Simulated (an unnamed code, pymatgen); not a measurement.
## What does NaHI2 look like in a diffractometer?

```cif
data_sample
_cell_length_a 4.94682
_cell_length_b 4.94682
_cell_length_c 21.21067
_cell_angle_alpha 90.0000
_cell_angle_beta 90.0000
_cell_angle_gamma 120.0000
_space_group_name_H-M_alt 'R-3m'
_space_group_IT_number 166
loop_
_space_group_symop_operation_xyz
  'x,y,z'
  '-x,-y,-z'
  '-y,x-y,z'
  'y,-x+y,-z'
  '-x+y,-x,z'
  'x-y,x,-z'
  'y,x,-z'
  '-y,-x,z'
  'x-y,-y,-z'
  '-x+y,y,z'
  '-x,-x+y,-z'
  'x,x-y,z'
  'x+666667/1000000,y+333333/1000000,z+333333/1000000'
  '-x+666667/1000000,-y+333333/1000000,-z+333333/1000000'
  '-y+666667/1000000,x-y+333333/1000000,z+333333/1000000'
  'y+666667/1000000,-x+y+333333/1000000,-z+333333/1000000'
  '-x+y+666667/1000000,-x+333333/1000000,z+333333/1000000'
  'x-y+666667/1000000,x+333333/1000000,-z+333333/1000000'
  'y+666667/1000000,x+333333/1000000,-z+333333/1000000'
  '-y+666667/1000000,-x+333333/1000000,z+333333/1000000'
  'x-y+666667/1000000,-y+333333/1000000,-z+333333/1000000'
  '-x+y+666667/1000000,y+333333/1000000,z+333333/1000000'
  '-x+666667/1000000,-x+y+333333/1000000,-z+333333/1000000'
  'x+666667/1000000,x-y+333333/1000000,z+333333/1000000'
  'x+333333/1000000,y+666667/1000000,z+666667/1000000'
  '-x+333333/1000000,-y+666667/1000000,-z+666667/1000000'
  '-y+333333/1000000,x-y+666667/1000000,z+666667/1000000'
  'y+333333/1000000,-x+y+666667/1000000,-z+666667/1000000'
  '-x+y+333333/1000000,-x+666667/1000000,z+666667/1000000'
  'x-y+333333/1000000,x+666667/1000000,-z+666667/1000000'
  'y+333333/1000000,x+666667/1000000,-z+666667/1000000'
  '-y+333333/1000000,-x+666667/1000000,z+666667/1000000'
  'x-y+333333/1000000,-y+666667/1000000,-z+666667/1000000'
  '-x+y+333333/1000000,y+666667/1000000,z+666667/1000000'
  '-x+333333/1000000,-x+y+666667/1000000,-z+666667/1000000'
  'x+333333/1000000,x-y+666667/1000000,z+666667/1000000'
loop_
_atom_site_label
_atom_site_type_symbol
_atom_site_fract_x
_atom_site_fract_y
_atom_site_fract_z
_atom_site_occupancy
  I1 I 0.666667 0.333333 0.92380 1
  Na1 Na 0.000000 0.000000 0.000000 1
  H1 H 0.666667 0.333333 0.833333 1
```

The structure is made up (other elements in a known structure type) and was relaxed with DFT (PBE) in that symmetry; it need not be stable.

Give the powder pattern for neutrons of λ = 1 Å, 2θ from 0° to 40° (lines of intensity 0.5 or more; no thermal factor).

| 2θ (°) | d (Å) | I | hkl |
| --- | --- | --- | --- |
| 8.111 | 7.0702 | 45.9 | 003 |
| 13.677 | 4.1993 | 1.5 | 101 |
| 14.462 | 3.9722 | 10.6 | 012 |
| 16.262 | 3.5351 | 15.9 | 006 |
| 17.259 | 3.3324 | 19.2 | 104 |
| 19.096 | 3.0144 | 100.0 | 015 |
| 23.321 | 2.4738 | 46.4 | 107 |
| 23.325 | 2.4734 | 24.3 | 110 |
| 24.498 | 2.3567 | 0.7 | 009 |
| 24.733 | 2.3347 | 30.7 | 113 |
| 25.627 | 2.2545 | 0.6 | 018 |
| 27.553 | 2.0996 | 3.0 | 202 |
| 28.567 | 2.0266 | 31.9 | 116 |
| 29.162 | 1.9861 | 7.0 | 024 |
| 30.317 | 1.9121 | 41.1 | 205 |
| 30.501 | 1.9008 | 9.9 | 1 0 10 |
| 32.864 | 1.7676 | 3.1 | 0 0 12 |
| 33.041 | 1.7583 | 1.2 | 0 1 11 |
| 33.220 | 1.7491 | 23.7 | 027 |
| 34.081 | 1.7062 | 2.2 | 119 |
| 36.404 | 1.6007 | 3.6 | 122 |
| 37.673 | 1.5486 | 8.7 | 214 |
| 38.285 | 1.5248 | 0.6 | 1 0 13 |
| 38.601 | 1.5128 | 52.6 | 125 |
| 38.750 | 1.5072 | 6.4 | 0 2 10 |

The strongest lines are 015 at 19.10°, 125 at 38.60° and 107 at 23.32°. Calculated with pymatgen: kinematic powder neutron diffraction, constant wavelength, bound coherent scattering lengths of natural elements, Lorentz factor 1/(sin² θ cos θ), nuclear scattering alone. In this Laue class inequivalent planes fall at the same angle; a line is named by one strong member, which may differ between radiations.

Intensity goes as |F|² × multiplicity × Lorentz factor, with F = Σ b exp(−B s²) × Σ exp 2πi(hx + ky + lz) over the elements, s = sin θ/λ (b in fm):

| hkl | s (Å⁻¹) | I: b·T × phase sum | Na: b·T × phase sum | H: b·T × phase sum | abs F | m | L | I |
| --- | --- | --- | --- | --- | --- | --- | --- | --- |
| 015 | 0.166 | 5.28 × (5.73) | 3.63 × (3.00) | -3.74 × (-3.00) | 52.4 | 6 | 36.9 | 100.0 |
| 024 | 0.252 | 5.28 × (-3.88) | 3.63 × (3.00) | -3.74 × (3.00) | 20.8 | 6 | 16.3 | 7.0 |
| 012 | 0.126 | 5.28 × (2.52) | 3.63 × (3.00) | -3.74 × (3.00) | 13.0 | 6 | 63.6 | 10.6 |

For 015, |F| is 97 % of what all atoms in phase would give; for 012 it is 24 %.

What the underlying runs cost (NaHI2), all on 4 threads of Arm Neoverse N1, shared host:

| program | run | level | atoms | k-mesh | cutoff | wall time |
| --- | --- | --- | --- | --- | --- | --- |
| pymatgen | neutron powder pattern | – | – | – | – | 2.1 s |
| unnamed code | cell relaxation | PBE | 4 | 7×7×7 | 420 eV | 28 s |

[Logs are printed without paths, hosts, clocks, repeated set-up lines and the standing remarks that a program may print on its own settings, such as how far it seeks lower states.]

[A formula made up here can match a known compound.]
